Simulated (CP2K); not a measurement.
# Core excitations of aminoacetylene, part 2 of 3

Wanted: line positions and strengths at the N K and C K edges of aminoacetylene.

CP2K 2026.2; core excitations of aminoacetylene by linear-response TDDFT with core-valence separation.

So far. Step 2 (Geometry): The optimisation converged. Bond lengths (Å): C1–C2 1.214, C2–N3 1.354, C–H 1.068, N–H 1.018. Step 4 (GW2X correction, N K edge): Against PBEh(45%) in aug-cc-pVTZ, the leading line moves by +4.13 eV, to 402.94 eV.

**6. GW2X correction, C K edge**

Level of this step: core excitations by linear-response TDDFT with core-valence separation, all-electron GAPW, PBEh(45%), GW2X correction of the core level (CP2K).

Changed: GW2X switched on. The orbitals of the earlier run with this functional and basis are copied in, so most of the SCF is skipped.

run.inp

```
&GLOBAL
  PROJECT mol
  RUN_TYPE ENERGY
  PRINT_LEVEL LOW
  PREFERRED_DIAG_LIBRARY SCALAPACK
&END GLOBAL
&FORCE_EVAL
  &DFT
    BASIS_SET_FILE_NAME EMSL_BASIS_SETS
    POTENTIAL_FILE_NAME POTENTIAL
    AUTO_BASIS RI_XAS MEDIUM
    CHARGE 0
    &MGRID
      CUTOFF 300
      REL_CUTOFF 50
      NGRIDS 5
    &END MGRID
    &QS
      METHOD GAPW
    &END QS
    &POISSON
      PERIODIC NONE
      PSOLVER WAVELET
    &END POISSON
    &SCF
      SCF_GUESS RESTART
      EPS_SCF 1.0E-07
      MAX_SCF 60
    &END SCF
    &XC
      &XC_FUNCTIONAL
        &HYB_GGA_XC_PBEH
          _BETA 0.45
        &END HYB_GGA_XC_PBEH
      &END XC_FUNCTIONAL
      &HF
        FRACTION 0.45
        &MEMORY
          MAX_MEMORY 4800
        &END MEMORY
      &END HF
    &END XC
    &XAS_TDP
      &DONOR_STATES
        DEFINE_EXCITED BY_INDEX
        ATOM_LIST 1 2
        STATE_TYPES 1s 1s
        N_SEARCH 3
        LOCALIZE
      &END DONOR_STATES
      TAMM_DANCOFF T
      N_EXCITED 30
      GRID C 150 200
      &KERNEL
        RI_REGION 3
        &XC_FUNCTIONAL
          &HYB_GGA_XC_PBEH
            _BETA 0.45
          &END HYB_GGA_XC_PBEH
        &END XC_FUNCTIONAL
        &EXACT_EXCHANGE
          FRACTION 0.45
        &END EXACT_EXCHANGE
      &END KERNEL
      &GW2X
      &END GW2X
    &END XAS_TDP
    &LOCALIZE
    &END LOCALIZE
  &END DFT
  &SUBSYS
    &CELL
      ABC 13 13 13
      PERIODIC NONE
    &END CELL
    &TOPOLOGY
      &CENTER_COORDINATES
      &END CENTER_COORDINATES
    &END TOPOLOGY
    &COORD
      C     1.412191    0.114963    0.352210
      C     0.223967    0.051700    0.109695
      N    -1.114903    0.038168   -0.093315
      H     2.459316    0.164296    0.557559
      H    -1.422593    0.502234   -0.945440
      H    -1.557978   -0.871361    0.019291
    &END COORD
    &KIND C
      BASIS_SET aug-cc-pVTZ
      POTENTIAL ALL
    &END KIND
    &KIND N
      BASIS_SET aug-cc-pVTZ
      POTENTIAL ALL
    &END KIND
    &KIND H
      BASIS_SET aug-cc-pVTZ
      POTENTIAL ALL
    &END KIND
  &END SUBSYS
&END FORCE_EVAL
```

On the command line:

```console
> OMP_NUM_THREADS=2 cp2k.psmp -i run.inp -o run.out
```

Numbers of over 12 decimals in the logs are rounded to 6 here.

Output:

```text
 [... SCF ...]
 Total energy:                                              -132.582817
 [...]
  # Start of calculations for donor state of type 1s for atom   1 of kind C
    The following localized MO(s) have been associated with the donor state(s)
    based on the overlap with the components of a minimal STO basis:
                                             Spin   MO index     overlap(sum)
                                                1          3          1.01403
[...]
4                        0.000006
      Final GW2X shift for this donor MO (eV):   4.469252
    Calculations done:
    First singlet XAS excitation energy (eV):                287.076879
    Ionization potentials for XPS (GW2X):                    291.035189
  !===========================================================================!
  !     End of TDDFPT driven X-rays absorption spectroscopy calculations      !
  !===========================================================================!
 ENERGY| Total FORCE_EVAL ( QS ) energy [hartree]           -131.894852
```

Elapsed: 33 s, on 2 threads of Arm Neoverse V1, shared host; peak memory 2.7 GiB.

The closing ENERGY line (-131.895 Ha) differs from the SCF total energy (-132.583 Ha); it is printed after the GW2X step and isn't used here.

Against PBEh(45%) in aug-cc-pVTZ, the leading lines move by +4.40 eV (C1, to 285.74) and +4.47 eV (C2, to 287.08).

```csv
atom,GW2X shift (eV),core ionisation energy (eV),leading line (eV),term value (eV)
C1,4.40,289.67,285.74,3.93
C2,4.47,291.04,287.08,3.96
```

**7. Another functional, N K edge**

Changed: functional from PBEh(45%) to PBEh(60%).

run.inp

```
&GLOBAL
  PROJECT mol
  RUN_TYPE ENERGY
  PRINT_LEVEL LOW
  PREFERRED_DIAG_LIBRARY SCALAPACK
&END GLOBAL
&FORCE_EVAL
  &DFT
    BASIS_SET_FILE_NAME EMSL_BASIS_SETS
    POTENTIAL_FILE_NAME POTENTIAL
    AUTO_BASIS RI_XAS MEDIUM
    CHARGE 0
    &MGRID
      CUTOFF 300
      REL_CUTOFF 50
      NGRIDS 5
    &END MGRID
    &QS
      METHOD GAPW
    &END QS
    &POISSON
      PERIODIC NONE
      PSOLVER WAVELET
    &END POISSON
    &SCF
      SCF_GUESS ATOMIC
      EPS_SCF 1.0E-07
      MAX_SCF 60
    &END SCF
    &XC
      &XC_FUNCTIONAL
        &HYB_GGA_XC_PBEH
          _BETA 0.60
        &END HYB_GGA_XC_PBEH
      &END XC_FUNCTIONAL
      &HF
        FRACTION 0.6
        &MEMORY
          MAX_MEMORY 4800
        &END MEMORY
      &END HF
    &END XC
    &XAS_TDP
      &DONOR_STATES
        DEFINE_EXCITED BY_INDEX
        ATOM_LIST 3
        STATE_TYPES 1s
        N_SEARCH 3
        LOCALIZE
      &END DONOR_STATES
      TAMM_DANCOFF T
      N_EXCITED 30
      GRID N 150 200
      &KERNEL
        RI_REGION 3
        &XC_FUNCTIONAL
          &HYB_GGA_XC_PBEH
            _BETA 0.60
          &END HYB_GGA_XC_PBEH
        &END XC_FUNCTIONAL
        &EXACT_EXCHANGE
          FRACTION 0.6
        &END EXACT_EXCHANGE
      &END KERNEL
    &END XAS_TDP
    &LOCALIZE
    &END LOCALIZE
  &END DFT
  &SUBSYS
    &CELL
      ABC 13 13 13
      PERIODIC NONE
    &END CELL
    &TOPOLOGY
      &CENTER_COORDINATES
      &END CENTER_COORDINATES
    &END TOPOLOGY
    &COORD
      C     1.412191    0.114963    0.352210
      C     0.223967    0.051700    0.109695
      N    -1.114903    0.038168   -0.093315
      H     2.459316    0.164296    0.557559
      H    -1.422593    0.502234   -0.945440
      H    -1.557978   -0.871361    0.019291
    &END COORD
    &KIND C
      BASIS_SET aug-cc-pVTZ
      POTENTIAL ALL
    &END KIND
    &KIND N
      BASIS_SET aug-cc-pVTZ
      POTENTIAL ALL
    &END KIND
    &KIND H
      BASIS_SET aug-cc-pVTZ
      POTENTIAL ALL
    &END KIND
  &END SUBSYS
&END FORCE_EVAL
```

Output:

```text
 [... SCF ...]
 Total energy:                                              -132.589408
 [...]
  # Start of calculations for donor state of type 1s for atom   3 of kind N
    The following localized MO(s) have been associated with the donor state(s)
    based on the overlap with the components of a minimal STO basis:
                                             Spin   MO index     overlap(sum)
                                                1          1          1.00197
    The next best overlap for spin 1 is 0.00000 for MO with index    1
    Mulliken population analysis retricted to the associated MO(s) yields:
                                                  Spin  MO index     charge
                                                     1         1      1.003
    Calculations done:
    First singlet XAS excitation energy (eV):                403.512150
  !===========================================================================!
  !     End of TDDFPT driven X-rays absorption spectroscopy calculations      !
  !===========================================================================!
 ENERGY| Total FORCE_EVAL ( QS ) energy [hartree]           -132.589408
```

The job ended after 77 s (2 threads; peak memory 2.4 GiB; 2.2 min of CPU time).

Against PBEh(45%) in aug-cc-pVTZ, the leading line moves by +5.36 eV, to 404.17 eV; the strength of N3's goes from 0.0203 to 0.0349. The next line of N3 over the strength cut lies 1.39 eV higher, against 1.15.

**8. Another functional, C K edge**

Changed: functional from PBEh(45%) to PBE0.

run.inp

```
&GLOBAL
  PROJECT mol
  RUN_TYPE ENERGY
  PRINT_LEVEL LOW
  PREFERRED_DIAG_LIBRARY SCALAPACK
&END GLOBAL
&FORCE_EVAL
  &DFT
    BASIS_SET_FILE_NAME EMSL_BASIS_SETS
    POTENTIAL_FILE_NAME POTENTIAL
    AUTO_BASIS RI_XAS MEDIUM
    CHARGE 0
    &MGRID
      CUTOFF 300
      REL_CUTOFF 50
      NGRIDS 5
    &END MGRID
    &QS
      METHOD GAPW
    &END QS
    &POISSON
      PERIODIC NONE
      PSOLVER WAVELET
    &END POISSON
    &SCF
      SCF_GUESS ATOMIC
      EPS_SCF 1.0E-07
      MAX_SCF 60
    &END SCF
    &XC
      &XC_FUNCTIONAL
        &HYB_GGA_XC_PBEH
        &END HYB_GGA_XC_PBEH
      &END XC_FUNCTIONAL
      &HF
        FRACTION 0.25
        &MEMORY
          MAX_MEMORY 4800
        &END MEMORY
      &END HF
    &END XC
    &XAS_TDP
      &DONOR_STATES
        DEFINE_EXCITED BY_INDEX
        ATOM_LIST 1 2
        STATE_TYPES 1s 1s
        N_SEARCH 3
        LOCALIZE
      &END DONOR_STATES
      TAMM_DANCOFF T
      N_EXCITED 30
      GRID C 150 200
      &KERNEL
        RI_REGION 3
        &XC_FUNCTIONAL
          &HYB_GGA_XC_PBEH
          &END HYB_GGA_XC_PBEH
        &END XC_FUNCTIONAL
        &EXACT_EXCHANGE
          FRACTION 0.25
        &END EXACT_EXCHANGE
      &END KERNEL
    &END XAS_TDP
    &LOCALIZE
    &END LOCALIZE
  &END DFT
  &SUBSYS
    &CELL
      ABC 13 13 13
      PERIODIC NONE
    &END CELL
    &TOPOLOGY
      &CENTER_COORDINATES
      &END CENTER_COORDINATES
    &END TOPOLOGY
    &COORD
      C     1.412191    0.114963    0.352210
      C     0.223967    0.051700    0.109695
      N    -1.114903    0.038168   -0.093315
      H     2.459316    0.164296    0.557559
      H    -1.422593    0.502234   -0.945440
      H    -1.557978   -0.871361    0.019291
    &END COORD
    &KIND C
      BASIS_SET aug-cc-pVTZ
      POTENTIAL ALL
    &END KIND
    &KIND N
      BASIS_SET aug-cc-pVTZ
      POTENTIAL ALL
    &END KIND
    &KIND H
      BASIS_SET aug-cc-pVTZ
      POTENTIAL ALL
    &END KIND
  &END SUBSYS
&END FORCE_EVAL
```

Output:

```text
 [... SCF ...]
 Total energy:                                              -132.576242
 [...]
  # Start of calculations for donor state of type 1s for atom   1 of kind C
    The following localized MO(s) have been associated with the donor state(s)
    based on the overlap with the components of a minimal STO basis:
                                             Spin   MO index     overlap(sum)
                                                1          3          1.01856
[...]
Mulliken population analysis retricted to the associated MO(s) yields:
                                                  Spin  MO index     charge
                                                     1         2      1.017
    Calculations done:
    First singlet XAS excitation energy (eV):                277.136053
  !===========================================================================!
  !     End of TDDFPT driven X-rays absorption spectroscopy calculations      !
  !===========================================================================!
 ENERGY| Total FORCE_EVAL ( QS ) energy [hartree]           -132.576242
```

Elapsed: 83 s, on 2 threads; peak memory 2.5 GiB.

Against PBEh(45%) in aug-cc-pVTZ, the leading lines move by -5.42 eV (C1, to 275.92) and -5.47 eV (C2, to 277.14); the strength of C1's goes from 0.0503 to 0.0344. The next line of C1 over the strength cut lies 1.00 eV higher, against 1.22.

**9. GW2X on another functional, N K edge**

Changed: functional from PBEh(45%) to PBEh(60%) and GW2X switched on. The orbitals of the earlier run with this functional and basis are copied in, so most of the SCF is skipped.

run.inp

```
&GLOBAL
  PROJECT mol
  RUN_TYPE ENERGY
  PRINT_LEVEL LOW
  PREFERRED_DIAG_LIBRARY SCALAPACK
&END GLOBAL
&FORCE_EVAL
  &DFT
    BASIS_SET_FILE_NAME EMSL_BASIS_SETS
    POTENTIAL_FILE_NAME POTENTIAL
    AUTO_BASIS RI_XAS MEDIUM
    CHARGE 0
    &MGRID
      CUTOFF 300
      REL_CUTOFF 50
      NGRIDS 5
    &END MGRID
    &QS
      METHOD GAPW
    &END QS
    &POISSON
      PERIODIC NONE
      PSOLVER WAVELET
    &END POISSON
    &SCF
      SCF_GUESS RESTART
      EPS_SCF 1.0E-07
      MAX_SCF 60
    &END SCF
    &XC
      &XC_FUNCTIONAL
        &HYB_GGA_XC_PBEH
          _BETA 0.60
        &END HYB_GGA_XC_PBEH
      &END XC_FUNCTIONAL
      &HF
        FRACTION 0.6
        &MEMORY
          MAX_MEMORY 4800
        &END MEMORY
      &END HF
    &END XC
    &XAS_TDP
      &DONOR_STATES
        DEFINE_EXCITED BY_INDEX
        ATOM_LIST 3
        STATE_TYPES 1s
        N_SEARCH 3
        LOCALIZE
      &END DONOR_STATES
      TAMM_DANCOFF T
      N_EXCITED 30
      GRID N 150 200
      &KERNEL
        RI_REGION 3
        &XC_FUNCTIONAL
          &HYB_GGA_XC_PBEH
            _BETA 0.60
          &END HYB_GGA_XC_PBEH
        &END XC_FUNCTIONAL
        &EXACT_EXCHANGE
          FRACTION 0.6
        &END EXACT_EXCHANGE
      &END KERNEL
      &GW2X
      &END GW2X
    &END XAS_TDP
    &LOCALIZE
    &END LOCALIZE
  &END DFT
  &SUBSYS
    &CELL
      ABC 13 13 13
      PERIODIC NONE
    &END CELL
    &TOPOLOGY
      &CENTER_COORDINATES
      &END CENTER_COORDINATES
    &END TOPOLOGY
    &COORD
      C     1.412191    0.114963    0.352210
      C     0.223967    0.051700    0.109695
      N    -1.114903    0.038168   -0.093315
      H     2.459316    0.164296    0.557559
      H    -1.422593    0.502234   -0.945440
      H    -1.557978   -0.871361    0.019291
    &END COORD
    &KIND C
      BASIS_SET aug-cc-pVTZ
      POTENTIAL ALL
    &END KIND
    &KIND N
      BASIS_SET aug-cc-pVTZ
      POTENTIAL ALL
    &END KIND
    &KIND H
      BASIS_SET aug-cc-pVTZ
      POTENTIAL ALL
    &END KIND
  &END SUBSYS
&END FORCE_EVAL
```

Output:

```text
 [... SCF ...]
 Total energy:                                              -132.589408
 [...]
  # Start of calculations for donor state of type 1s for atom   3 of kind N
    The following localized MO(s) have been associated with the donor state(s)
    based on the overlap with the components of a minimal STO basis:
                                             Spin   MO index     overlap(sum)
                                                1          1          1.00197
[...]
4                        0.000006
      Final GW2X shift for this donor MO (eV):  -2.155702
    Calculations done:
    First singlet XAS excitation energy (eV):                401.356443
    Ionization potentials for XPS (GW2X):                    405.461540
  !===========================================================================!
  !     End of TDDFPT driven X-rays absorption spectroscopy calculations      !
  !===========================================================================!
 ENERGY| Total FORCE_EVAL ( QS ) energy [hartree]           -131.898184
```

Run time: 28 s. Hardware: 2 threads; peak memory 2.6 GiB.

The closing ENERGY line (-131.898 Ha) differs from the SCF total energy (-132.589 Ha); it is printed after the GW2X step and isn't used here.

Against PBEh(45%) in aug-cc-pVTZ, the leading line moves by +3.20 eV, to 402.01 eV. The next line of N3 over the strength cut lies 1.40 eV higher, against 1.15.

```csv
atom,GW2X shift (eV),core ionisation energy (eV),leading line (eV),term value (eV)
N3,-2.16,405.46,402.01,3.45
```

[end of part 2 of 3]

[Banner, clock and machine lines of the logs are left out without a mark of their own.]

[Logs are printed without paths, hosts, clocks, repeated set-up lines and the standing remarks that a program may print on its own settings, such as how far it seeks lower states.]

[Hosts, paths, dates, database ids (printed as entryN), source tags and the programs' standing remarks are cut or masked in the printed files.]
